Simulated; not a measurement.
# Changing one interface of Au/MgO/Ag, part 2 of 6

Aim: how does a layer inserted at one face change the conductance of Au/MgO/Ag? The lower electrode is Au fcc(111), the upper one Ag fcc(111); the barrier is MgO rock salt(111) (O and Mg faces). In the first transport cell, after relaxation, the nearest pair of electrode and barrier is Au–O at 2.10 Å, along the normal, at the lower face and Ag–Mg at 2.68 Å, along the normal, at the upper one. Added layers are forced onto the same net, whatever their own spacing. All share a net of side 3.005 Å, which strains the lower electrode by +2.2 %, the upper one by +2.4 % and the barrier by +0.0 %, against typed lattice constants near PBE's. The first steps treat the bulk electrodes alone.

PBE DFT, plane waves, PAW files (the session's first sound run).

So far: The structure; The strained electrode, electrode Au fcc(111); Layer spacing of the electrode, electrode Ag fcc(111).

## (4) Relaxing the interfaces, 14 atoms, spin none, start network

System of this step: Au/MgO/Ag. The cell holds 14 atoms: 4 Au, 3 O, 3 Mg and 4 Ag. Its edges and angles: a = 3.005 Å, b = 3.005 Å, c = 41.278 Å, α = 90.0°, β = 90.0°, γ = 120.0°. Vacuum lies along c.

The starting distances are typed guesses, too rough for a quantity that is exponential in distance. A short slab in vacuum serves: only the barrier and the layers next to it are taken over, and later cells can add or drop layers in the barrier's middle. The dipole correction removes the field that unlike faces would set up across the vacuum.

input.yaml

```yaml
crystal:
  lattice:
    - [3.005, 0.0, 0.0]
    - [-1.5025, 2.6024063384, 0.0]
    - [0.0, 0.0, 41.2783162529]
  atoms:
    - { symbol: Au, position: [0.0, 0.0, 0.1938063547] }
    - { symbol: Au, position: [0.33333333, 0.66666667, 0.2511129689] }
    - { symbol: Au, position: [0.66666667, 0.33333333, 0.3084195831] }
    - { symbol: Au, position: [0.0, 0.0, 0.3657261974] }
    - { symbol: O, position: [0.0, 0.0, 0.4158735916] }
    - { symbol: Mg, position: [0.33333333, 0.66666667, 0.4455968866] }
    - { symbol: O, position: [0.66666667, 0.33333333, 0.4753201815] }
    - { symbol: Mg, position: [0.0, 0.0, 0.5050434765] }
    - { symbol: O, position: [0.33333333, 0.66666667, 0.5347667714] }
    - { symbol: Mg, position: [0.66666667, 0.33333333, 0.5644900663] }
    - { symbol: Ag, position: [0.66666667, 0.33333333, 0.6349871278] }
    - { symbol: Ag, position: [0.0, 0.0, 0.692055967] }
    - { symbol: Ag, position: [0.33333333, 0.66666667, 0.7491248062] }
    - { symbol: Ag, position: [0.66666667, 0.33333333, 0.8061936453] }
kpoints:
  mp_grid: { grid: [12, 12, 1] }
scf:
  occupations: { method: fermi_dirac, width: 0.1 }
  max_iter: 150
hamiltonian:
  xc: pbe
efield:
  axis: 3
  dipole_correction: true
relax:
  f_tol: 0.04
  max_steps: 60
output:
  forces: true
```

Run with:

```
$ dft run input.yaml --threads 4 --pin off --max-ram 12288MiB --backend cpu --events-out ev --progress --plain --runs-dir out
```

Numbers of over 12 decimals in the logs are rounded to 6 here.

The log of the run:

```text
[...]
Crystal: 14 atoms, lattice volume = 322.806 Å³
Basis set: ecut = 420 eV, 6101 PW (Γ), exchange–correlation on 48×48×576 points (8 copies of the dense FFT grid, shifted against one another)
Bands: 120, of which v1, the nominal top of the filled ones, is band 100 counted from 1 (99 counted from 0)
Symmetry: 6 space group operations
[...]
k-points: 19 of 144 (time reversal used)
[...]
SCF iter   1: F=—  HF=-90437.733961 eV  |F-HF|=—  |Δ(HF+E_count)|=         —  Δρ=1.03e-2  dr2=2.82e1  ethr=1.77e-3  p=-0.013 e·Å  D=-7.55e-3 V/Å  ΔV_dip=0.31 eV  dr2_dipole=2.98e1  V_vac-E_F(+/−)=4.90/4.58 eV  ⟨swp⟩=6.6  Hψ=9008  notcnv=0  defer=130
efield: sawtooth ramp at fractional position 0.9500 (placed from the atoms, in the widest stretch of the axis that holds none; the zero of the levels goes with the place), width 0.1000; the density the first Hamiltonian is built on has a dipole p = -0.013 e·Å; the dipole correction subtracts the counter field D = -7.55e-3 V/Å, which shifts the + side's vacuum level by +0.31 eV against the − side's; the planar-averaged density in the ramp window peaks in size at 1.1e-4 e/Å³
[...]
SCF iter   2: F=—  HF=-90438.182462 eV  |F-HF|=—  |Δ(HF+E_count)|=   4.49e-1  Δρ=4.55e-2  dr2=7.04e1  ethr=1.77e-3  p=0.030 e·Å  D=1.69e-2 V/Å  ΔV_dip=-0.70 eV  dr2_dipole=6.72e0  V_vac-E_F(+/−)=3.73/4.43 eV  ⟨swp⟩=2.2  Hψ=2793  notcnv=0  defer=166
[...]
SCF iter  14: F=-90437.403769 eV  HF=-90437.403774 eV  |F-HF|=4.85e-6  |Δ(HF+E_count)|=   1.77e-6  Δρ=2.19e-5  dr2=4.66e-6  ethr=2.00e-8  p=0.034 e·Å  D=1.90e-2 V/Å  ΔV_dip=-0.78 eV  dr2_dipole=5.87e-7  V_vac-E_F(+/−)=4.32/5.10 eV  ⟨swp⟩=4.0  Hψ=6218  notcnv=0
SCF 1 converged in 14 iterations: F = -90437.403769 eV  dr2 = 4.66e-6
[...]
relax step   1: F+E_penalty+E_count = -90437.40376877 eV  Δ(F+E_penalty+E_count) = +0.000e0 eV  max|allowed force component| = 2.502e0 eV/Å  Δτ_max = 0.0000 Å  (14 SCF iters, dr2 threshold 4.00e-5 eV, accepted)
[...]
SCF iter   1: F=—  HF=-90437.819339 eV  |F-HF|=—  |Δ(HF+E_count)|=         —  Δρ=9.01e-3  dr2=8.66e-1  ethr=4.19e-4  p=0.034 e·Å  D=1.90e-2 V/Å  ΔV_dip=-0.78 eV  dr2_dipole=4.78e-6  V_vac-E_F(+/−)=4.38/5.16 eV  ⟨swp⟩=1.2  Hψ=8549  notcnv=0  defer=164
efield: sawtooth ramp at fractional position 0.9500 (handed on by an earlier solve), width 0.1000; the density the first Hamiltonian is built on has a dipole p = 0.034 e·Å; the dipole correction subtracts the counter field D = 1.90e-2 V/Å, which shifts the + side's vacuum level by -0.78 eV against the − side's; the planar-averaged density in the ramp window peaks in size at 9.0e-6 e/Å³
[...]
SCF iter   2: F=—  HF=-90437.782945 eV  |F-HF|=—  |Δ(HF+E_count)|=   3.64e-2  Δρ=6.61e-3  dr2=2.56e-1  ethr=4.19e-4  p=0.040 e·Å  D=2.23e-2 V/Å  ΔV_dip=-0.92 eV  dr2_dipole=4.23e-2  V_vac-E_F(+/−)=4.37/5.29 eV  ⟨swp⟩=2.1  Hψ=3341  notcnv=0  defer=164
[...]
SCF iter   6: F=-90437.735556 eV  HF=-90437.735630 eV  |F-HF|=7.35e-5  |Δ(HF+E_count)|=   1.17e-5  Δρ=7.70e-5  dr2=6.86e-5  ethr=5.00e-8  p=0.033 e·Å  D=1.87e-2 V/Å  ΔV_dip=-0.77 eV  dr2_dipole=1.28e-5  V_vac-E_F(+/−)=4.33/5.10 eV  ⟨swp⟩=3.1  Hψ=8460  notcnv=0
SCF 2 converged in 6 iterations: F = -90437.735556 eV  dr2 = 6.86e-5
relax step   2: F+E_penalty+E_count = -90437.73555613 eV  Δ(F+E_penalty+E_count) = -3.318e-1 eV  max|allowed force component| = 1.615e0 eV/Å  Δτ_max = 0.1916 Å  (6 SCF iters, dr2 threshold 1.00e-4 eV, accepted)
[...]
SCF iter   6: F=-90438.068150 eV  HF=-90438.068188 eV  |F-HF|=3.85e-5  |Δ(HF+E_count)|=   3.06e-5  Δρ=7.01e-5  dr2=4.90e-5  ethr=5.00e-8  p=0.032 e·Å  D=1.77e-2 V/Å  ΔV_dip=-0.73 eV  dr2_dipole=3.75e-7  V_vac-E_F(+/−)=4.36/5.09 eV  ⟨swp⟩=3.1  Hψ=8769  notcnv=0
SCF 3 converged in 6 iterations: F = -90438.068150 eV  dr2 = 4.90e-5
relax step   3: F+E_penalty+E_count = -90438.06814958 eV  Δ(F+E_penalty+E_count) = -3.326e-1 eV  max|allowed force component| = 6.197e-1 eV/Å  Δτ_max = 0.1949 Å  (6 SCF iters, dr2 threshold 1.00e-4 eV, accepted)
[...]
relax step   4: F+E_penalty+E_count = -90438.14305387 eV  Δ(F+E_penalty+E_count) = -7.490e-2 eV  max|allowed force component| = 3.270e-1 eV/Å  Δτ_max = 0.0845 Å  (6 SCF iters, dr2 threshold 5.66e-5 eV, accepted)
[...]
relax step   5: F+E_penalty+E_count = -90438.15553262 eV  Δ(F+E_penalty+E_count) = -1.248e-2 eV  max|allowed force component| = 2.384e-1 eV/Å  Δτ_max = 0.0737 Å  (7 SCF iters, dr2 threshold 1.58e-5 eV, accepted)
[...]
relax step   6: F+E_penalty+E_count = -90438.15811013 eV  Δ(F+E_penalty+E_count) = -2.578e-3 eV  max|allowed force component| = 4.668e-2 eV/Å  Δτ_max = 0.0195 Å  (5 SCF iters, dr2 threshold 1.58e-5 eV, accepted)
SCF iter   1: F=—  HF=-90438.158108 eV  |F-HF|=—  |Δ(HF+E_count)|=         —  Δρ=2.85e-4  dr2=1.05e-3  ethr=2.78e-6  p=0.031 e·Å  D=1.74e-2 V/Å  ΔV_dip=-0.72 eV  dr2_dipole=7.79e-6  V_vac-E_F(+/−)=4.36/5.08 eV  ⟨swp⟩=2.1  Hψ=3953  notcnv=0  defer=181
[...]
SCF iter   6: F=-90438.158193 eV  HF=-90438.158193 eV  |F-HF|=1.86e-8  |Δ(HF+E_count)|=   1.49e-8  Δρ=2.23e-6  dr2=2.70e-8  ethr=5.00e-11  p=0.031 e·Å  D=1.74e-2 V/Å  ΔV_dip=-0.72 eV  dr2_dipole=2.44e-9  V_vac-E_F(+/−)=4.36/5.08 eV  ⟨swp⟩=4.9  Hψ=7688  notcnv=0
SCF 7 converged in 6 iterations: F = -90438.158193 eV  dr2 = 2.70e-8
relax step   7: F+E_penalty+E_count = -90438.15819253 eV  Δ(F+E_penalty+E_count) = -8.240e-5 eV  max|allowed force component| = 2.426e-2 eV/Å  Δτ_max = 0.0052 Å  (6 SCF iters, accepted)
SCF converged after 6 iterations
Free energy (F): -90438.158193 eV
[...]
Internal energy: -90438.057156 eV  (E = F + TS)
E sigma→0 (E₀):  -90438.107674 eV
Entropy (-TS):   -0.101037 eV (-7.217 meV/atom)
Fermi energy:    7.827144 eV
Dipole field:    D = 0.017328 V/Å  (p = 0.030913 e·Å, saw-weighted, corrected)
Work function:   Φ+ = 4.3612 eV   Φ− = 5.0766 eV
Levels:          The Fermi level and band energies are counted from a zero that moves with the ramp; work functions are not
[...]
--- Forces (eV/Å), atoms counted from 1 ---
  atom   1  Au     0.00000000    -0.00000000    -0.00026315
  atom   2  Au     0.00000000     0.00000000     0.00099052
  atom   3  Au     0.00000000    -0.00000000    -0.00382750
  atom   4  Au    -0.00000000     0.00000000    -0.00931851
  atom   5  O     -0.00000000     0.00000000     0.01316302
  atom   6  Mg     0.00000000    -0.00000000    -0.02426222
  atom   7  O     -0.00000000     0.00000000     0.02385955
  atom   8  Mg     0.00000000    -0.00000000     0.02414186
  atom   9  O      0.00000000    -0.00000000    -0.02337814
  atom  10  Mg     0.00000000    -0.00000000    -0.00010629
  atom  11  Ag     0.00000000    -0.00000000    -0.00033118
  atom  12  Ag     0.00000000    -0.00000000    -0.00024110
  atom  13  Ag     0.00000000    -0.00000000    -0.00078452
  atom  14  Ag    -0.00000000     0.00000000     0.00036400
  max |Σ_I F_I| component: 6.35e-6 eV/Å
--- Relaxed structure (7 steps of the walk, 7 accepted, 0 SCFs on fresh bases) ---
  F+E_penalty+E_count = -90438.15819253 eV   max|allowed force component| = 2.426e-2 eV/Å
  atoms:
    - { symbol: Au, position: [2.8117641706124183e-17, -6.608470383688895e-17, 0.201947] }
    - { symbol: Au, position: [0.333333, 0.666667, 0.258442] }
    - { symbol: Au, position: [0.666667, 0.333333, 0.314312] }
    - { symbol: Au, position: [2.596088168365037e-17, -6.608470383688699e-17, 0.369624] }
    - { symbol: O, position: [2.6295957754309864e-17, -6.6084703836888e-17, 0.420431] }
    - { symbol: Mg, position: [0.333333, 0.666667, 0.441526] }
    - { symbol: O, position: [0.666667, 0.333333, 0.478370] }
    - { symbol: Mg, position: [2.2516750438637922e-17, -6.608470383688938e-17, 0.502166] }
    - { symbol: O, position: [0.333333, 0.666667, 0.538878] }
    - { symbol: Mg, position: [0.666667, 0.333333, 0.563144] }
    - { symbol: Ag, position: [0.666667, 0.333333, 0.628078] }
    - { symbol: Ag, position: [2.0643798296244867e-17, -6.608470383688706e-17, 0.685495] }
    - { symbol: Ag, position: [0.333333, 0.666667, 0.741868] }
    - { symbol: Ag, position: [0.666667, 0.333333, 0.798237] }
```

The job ended after 89 s (4 threads of Arm Neoverse V2, shared host; peak memory 1.4 GiB).

Relaxation path:

| step | energy less that of the first step (eV) | largest force component (eV/Å) |
| --- | --- | --- |
| 1 | 0.0000 | 2.5024 |
| 2 | -0.3318 | 1.6145 |
| 3 | -0.6644 | 0.6197 |
| 4 | -0.7393 | 0.3270 |
| 5 | -0.7518 | 0.2384 |
| 6 | -0.7543 | 0.0467 |
| 7 | -0.7544 | 0.0243 |

The run keeps the 6 symmetry operations that it works with, so distortions that break them were not tested.

The atoms that moved most (Å):

| atom | dx | dy | dz | length |
| --- | --- | --- | --- | --- |
| Au1 | 0.000 | 0.000 | 0.336 | 0.336 |
| Ag14 | 0.000 | 0.000 | -0.328 | 0.328 |
| Au2 | 0.000 | 0.000 | 0.303 | 0.303 |
| Ag13 | 0.000 | 0.000 | -0.300 | 0.300 |
| Ag11 | 0.000 | 0.000 | -0.285 | 0.285 |
| Ag12 | 0.000 | 0.000 | -0.271 | 0.271 |
| Au3 | 0.000 | 0.000 | 0.243 | 0.243 |
| O5 | 0.000 | 0.000 | 0.188 | 0.188 |

This step gave:

```yaml
free_energy: -90438.1582 eV
fermi_energy: 7.827 eV
work_function_upper_face: 4.361 eV
work_function_lower_face: 5.077 eV
dipole_moment: 0.03091 e·Å
dipole_field: 0.01733 V/Å
```

The largest force component on a free atom ends at 0.024 eV/Å. The work functions of the outer faces are 5.08 and 4.36 eV.

(Continued in part 3 of 6.)

[Logs are printed without paths, hosts, clocks, repeated set-up lines and the standing remarks that a program may print on its own settings, such as how far it seeks lower states.]

[Hosts, paths, dates, database ids (printed as entryN), source tags and the programs' standing remarks are cut or masked in the printed files.]
